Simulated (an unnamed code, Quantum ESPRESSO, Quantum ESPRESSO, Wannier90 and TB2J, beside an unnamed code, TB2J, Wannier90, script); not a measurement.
# free-standing triangular Ni monolayer, spacing 2.48 A: exchange couplings from Wannier functions

Aim: the exchange couplings of free-standing triangular Ni monolayer, spacing 2.48 A from a Wannier model by TB2J, checked against a sum over the plane-wave states themselves.

Method: PBE, plane waves, collinear spins, in Quantum ESPRESSO, Wannier90 and TB2J, beside the unnamed code.

This account leaves out most program logs.

In doubt: couplings from runs with rigid moments are approximate, which would bear on exchange couplings and what follows from them.

## Step 1: Starting point

The cell holds 1 atom: 1 Ni. Cell: a = 2.480 Å, b = 2.480 Å, c = 14.000 Å, α = 90.0°, β = 90.0°, γ = 120.0°. model lattice. Vacuum lies along c.

 

## Step 2: Self-consistent run

Isotropic couplings come from the two spin channels of a collinear state, so this run has no spin–orbit coupling. It also sets the energy scale for the windows.

Starting order: parallel moments.

scf.in reads:

```
&control
  calculation = 'scf', prefix = 'w', outdir = './tmp', pseudo_dir = './pseudo'
/
&system
  ibrav = 0, nat = 1, ntyp = 1
  ecutwfc = 83
  occupations = 'smearing', smearing = 'fd', degauss = 0.003675
  nbnd = 16
  nspin = 2
  starting_magnetization(1) = 0.083
/
&electrons
  conv_thr = 1e-09, mixing_beta = 0.2, mixing_mode = 'plain', electron_maxstep = 100
/
CELL_PARAMETERS angstrom
 2.48000000 0.00000000 0.00000000
 -1.24000000 2.14774300 0.00000000
 0.00000000 0.00000000 14.00000000
ATOMIC_SPECIES
 Ni 1.0 Ni.upf
ATOMIC_POSITIONS crystal
 Ni 0.00000000 0.00000000 0.50000000
K_POINTS automatic
 7 7 1 0 0 0
```

Started as:

```sh
$ OMP_NUM_THREADS=1 mpirun -n 2 pw.x -nk 2 -in scf.in > scf.out
```

On 2 MPI ranks of Arm Neoverse V2, shared host.

Read from the output:

```yaml
fermi_energy: -1.786 eV
magnetization: 0.78 μB
absolute_magnetization: 0.97 μB
```

Spin moment in the sphere by atom:

```csv
atom,spin moment in the sphere (μB)
Ni1,0.864
```

The run ends ferromagnetic, in the typed pattern.

## Step 3: States on the Wannier mesh

This interface needs every point of a uniform mesh, without symmetry, and many empty states for the outer window.

nscf.in reads:

```
&control
  calculation = 'nscf', prefix = 'w', outdir = './tmp', pseudo_dir = './pseudo', verbosity = 'low'
/
&system
  ibrav = 0, nat = 1, ntyp = 1
  ecutwfc = 83
  occupations = 'smearing', smearing = 'fd', degauss = 0.003675
  nbnd = 45
  nspin = 2
  starting_magnetization(1) = 0.083
  nosym = .true., noinv = .true.
/
&electrons
  conv_thr = 1e-09, mixing_beta = 0.2, mixing_mode = 'plain', electron_maxstep = 100, diago_full_acc = .true.
/
CELL_PARAMETERS angstrom
 2.48000000 0.00000000 0.00000000
 -1.24000000 2.14774300 0.00000000
 0.00000000 0.00000000 14.00000000
ATOMIC_SPECIES
 Ni 1.0 Ni.upf
ATOMIC_POSITIONS crystal
 Ni 0.00000000 0.00000000 0.50000000
K_POINTS crystal
36
 0.0000000000 0.0000000000 0.0000000000 0.02777778
 0.0000000000 0.1666666667 0.0000000000 0.02777778
 0.0000000000 0.3333333333 0.0000000000 0.02777778
 ... (the rest of the uniform mesh)
```

Started as:

```sh
$ OMP_NUM_THREADS=1 mpirun -n 2 pw.x -nk 2 -in nscf.in > nscf.out
```

## Step 4: The interface to Wannier90, spin up

Overlaps and projections are written for Wannier90; the same call with spin_component = 'down' serves the other channel.

pw2wan.in reads:

```
&inputpp
  outdir = './tmp', prefix = 'w', seedname = 'w_up'
  write_mmn = .true., write_amn = .true., spin_component = 'up'
/
```

Started as:

```sh
$ OMP_NUM_THREADS=1 mpirun -n 2 pw2wannier90.x -in pw2wan.in > pw2wannier90_up.out
```

## Step 5: Wannier90, spin up

The subspace is chosen for smoothness across the zone with the frozen states kept; with no localisation steps the functions are the projections of the trial orbitals on that subspace.

w_up.win reads:

```
num_wann = 9
num_bands = 41
exclude_bands = 1-4
dis_win_max = 32.67
dis_froz_max = 1.21
dis_num_iter = 100
dis_conv_tol = 1e-7
dis_mix_ratio = 0.8
num_iter = 0
conv_tol = 1e-6
conv_window = 4
num_print_cycles = 50
guiding_centres = true
write_hr = true
write_xyz = true
begin projections
f=0.000000,0.000000,0.500000:s;p;d
end projections
begin unit_cell_cart
ang
 2.48000000 0.00000000 0.00000000
 -1.24000000 2.14774300 0.00000000
 0.00000000 0.00000000 14.00000000
end unit_cell_cart
begin atoms_frac
Ni 0.00000000 0.00000000 0.50000000
end atoms_frac
mp_grid = 6 6 1
begin kpoints
 0.0000000000 0.0000000000 0.0000000000
 0.0000000000 0.1666666667 0.0000000000
 0.0000000000 0.3333333333 0.0000000000
 ... (the rest of the uniform mesh)
end kpoints
```

Started as:

```sh
$ OMP_NUM_THREADS=1 mpirun -n 2 wannier90.x w_up > wannier90_up.out
```

This step gave:

```
gauge-invariant spread : 6.077 Å²
diagonal spread        : 0 Å²
off-diagonal spread    : 4.545 Å²
total spread           : 10.62 Å²
```

Interpolated by postw90 (geninterp) along a path through the zone, the model misses the run's bands near the Fermi energy by 49 meV r.m.s. (313 meV at most).

## Step 6: Wannier90, spin down

w_dn.win is the same file as w_up.win; the overlaps are those of the other spin channel.

Started as:

```sh
$ OMP_NUM_THREADS=1 mpirun -n 2 wannier90.x w_dn > wannier90_dn.out
```

Hardware: 2 MPI ranks.

Numbers from this step:

```yaml
gauge_invariant_spread: 6.165 Å²
diagonal_spread: 0 Å²
off_diagonal_spread: 4.638 Å²
total_spread: 10.80 Å²
```

Interpolated by postw90 (geninterp) along a path through the zone, the model misses the run's bands near the Fermi energy by 42 meV r.m.s. (317 meV at most).

## Step 7: Couplings by TB2J, mesh 7×7×1

TB2J builds Green's functions from the two spin models and rotates the on-site exchange splitting of each magnetic atom.

Started as:

```sh
$ OMP_NUM_THREADS=1 wann2J.py --posfile POSCAR --efermi -1.7864 --kmesh 7 7 1 --elements Ni --prefix_up w_up --prefix_down w_dn --emin -6.7 --nz 60 --rcut 8 --np 1 --output_path TB2J_results > tb2j.out
```

exchange.out, its first lines:

```text
==========================================================================================
Information:
Exchange parameters generated by TB2J 0.9.22
 Input from collinear Wannier90 data.
 Tight binding data from ./.
 Prefix of wannier function files:w_up and w_dn.
Warning: Please check if the noise level of Wannier function Hamiltonian to make sure it is much smaller than the exchange values.

Wannier90 WS interpolation: global ndegen Wigner-Seitz weights (scheme 1).

==========================================================================================
Cell (Angstrom):
2.48000000  0.00000000  0.00000000
-1.24000000  2.14774300  0.00000000
0.00000000  0.00000000  14.00000000

==========================================================================================
Atoms:
(Note: charge and magmoms only count the wannier functions.)
Atom number        x             y             z       w_charge  w_magmom
Ni1             0.00000000    0.00000000    7.00000000    9.9784    0.7968
Total                                                     9.9784    0.7968

==========================================================================================
Orbitals used in decomposition:
The name of the orbitals for the decomposition:
Ni1 : ['orb_1', 'orb_2', 'orb_3', 'orb_4', 'orb_5', 'orb_6', 'orb_7', 'orb_8', 'orb_9']

==========================================================================================
Exchange:
    i      j          R        J_iso(meV)          vector          distance(A)
----------------------------------------------------------------------------------------
   Ni1   Ni1   ( -1,  -1,   0)  7.4726   (-1.240, -2.148,  0.000)  2.480
J_iso:  7.4726
Combined J tensor (meV) [J = Jiso*I + DMI_antisymmetric + Jani_symmetric]:
[[7.473 0.    0.   ]
 [0.    7.473 0.   ]
 [0.    0.    7.473]]
----------------------------------------------------------------------------------------
   Ni1   Ni1   (  0,  -1,   0)  7.4726   ( 1.240, -2.148,  0.000)  2.480
J_iso:  7.4726
Combined J tensor (meV) [J = Jiso*I + DMI_antisymmetric + Jani_symmetric]:
[[7.473 0.    0.   ]
 [0.    7.473 0.   ]
 [0.    0.    7.473]]
----------------------------------------------------------------------------------------
   Ni1   Ni1   (  0,   1,   0)  7.4726   (-1.240,  2.148,  0.000)  2.480
J_iso:  7.4726
Combined J tensor (meV) [J = Jiso*I + DMI_antisymmetric + Jani_symmetric]:
[[7.473 0.    0.   ]
 [0.    7.473 0.   ]
 [0.    0.    7.473]]
----------------------------------------------------------------------------------------
   Ni1   Ni1   (  1,   1,   0)  7.4726   ( 1.240,  2.148,  0.000)  2.480
J_iso:  7.4726
Combined J tensor (meV) [J = Jiso*I + DMI_antisymmetric + Jani_symmetric]:
[[7.473 0.    0.   ]
 [0.    7.473 0.   ]
 [0.    0.    7.473]]
----------------------------------------------------------------------------------------
```

## Step 8: Couplings by TB2J, mesh 11×11×1

A finer mesh tests the convergence of the sums.

Started as:

```sh
$ OMP_NUM_THREADS=1 wann2J.py --posfile POSCAR --efermi -1.7864 --kmesh 11 11 1 --elements Ni --prefix_up w_up --prefix_down w_dn --emin -6.7 --nz 60 --rcut 8 --np 1 --output_path TB2J_results > tb2j.out
```

From the coarser to the finer mesh the mean of the nearest shell goes from 7.45 to 8.94 meV, so these sums are not converged.

## Step 9: The force theorem without a model

The same theorem can be summed over the plane-wave states with the whole exchange field, which needs no model and serves as the reference.

input.yaml reads:

```yaml
crystal:
  lattice:
    - [2.48, 0.0, 0.0]
    - [-1.24, 2.147743, 0.0]
    - [0.0, 0.0, 14.0]
  atoms:
    - { symbol: Ni, position: [0.0, 0.0, 0.5], spin: 1.0 }
magnetization:
  spin_polarized: true
kpoints:
  mp_grid: { grid: [7, 7, 1] }
scf:
  occupations: { method: fermi_dirac, width: 0.1 }
  max_iter: 120
hamiltonian:
  xc: pbe
output:
  eigenstates:
    nscf_kmesh: { grid: [12, 12, 1] }
    top_band: c27
    exchange_couplings: { magnetic: [{ species: Ni }], moments: rigid }
```

Started as:

```sh
$ dft run input.yaml --threads 2 --pin off --max-ram 5120MiB --backend cpu --events-out ev --progress --plain --runs-dir out
```

Run time: 2.9 s. Hardware: 2 threads; peak memory 0.4 GiB; 5.5 s of CPU time.

Both sets by shell (meV; means, or a range where the pairs of a shell differ clearly):

```csv
pair,distance (Å),pairs,TB2J,without a model
Ni-Ni,2.480,6,8.94,9.68
Ni-Ni,4.295,6,1.07,1.30
Ni-Ni,4.960,6,0.961,1.02
Ni-Ni,6.561,12,0.0455,0.0534
```

## Step 10: Summary of results

| Property | Result |
| --- | --- |
| J of Ni-Ni at 2.480 Å, TB2J (E = −Σ J e·e, ordered pairs) | 8.94 meV |
| J of Ni-Ni at 2.480 Å, without a model | 9.68 meV |
| r.m.s. difference over the listed pairs | 7.9 % of the reference |

In words: For the strongest shell of the reference, Ni-Ni at 2.480 Å, TB2J gives 8.94 meV and the sum without a model 9.68 meV; over all listed pairs the two differ by 7.9 % of the reference (r.m.s.). The two sets lie close, but the TB2J sum isn't converged in the mesh. TB2J takes the on-site part of the exchange splitting and leaves out spin-dependent hoppings, so its couplings hang on the Wannier functions. The reference is free of that choice, but its convergence in the mesh wasn't tested. Potentials (norm-conserving and PAW), meshes and smearings (0.05 and 0.1 eV) differ too, and the largest site moments are 0.86 and 0.84 μB. Both rotate rigid moments at a frozen potential, which can miss size and sign. The typed state was kept; it was not shown to be the lowest, and a real sample may order otherwise.

[Logs and program files are shortened in this print: banners, set-up blocks, solver, clock and traceback lines can be left out without a mark of their own.]

[Logs are printed without paths, hosts, clocks, repeated set-up lines and the standing remarks that a program may print on its own settings, such as how far it seeks lower states.]

[Hosts, paths, dates, database ids (printed as entryN), source tags and the programs' standing remarks are cut or masked in the printed files.]

[Where a cell is said to come from a database of computed structures, the database is the Materials Project.]

[Lattice constants of own cells that a recipe calls measured were typed without a cited source.]

[This study's Quantum ESPRESSO runs used version 7.5.]
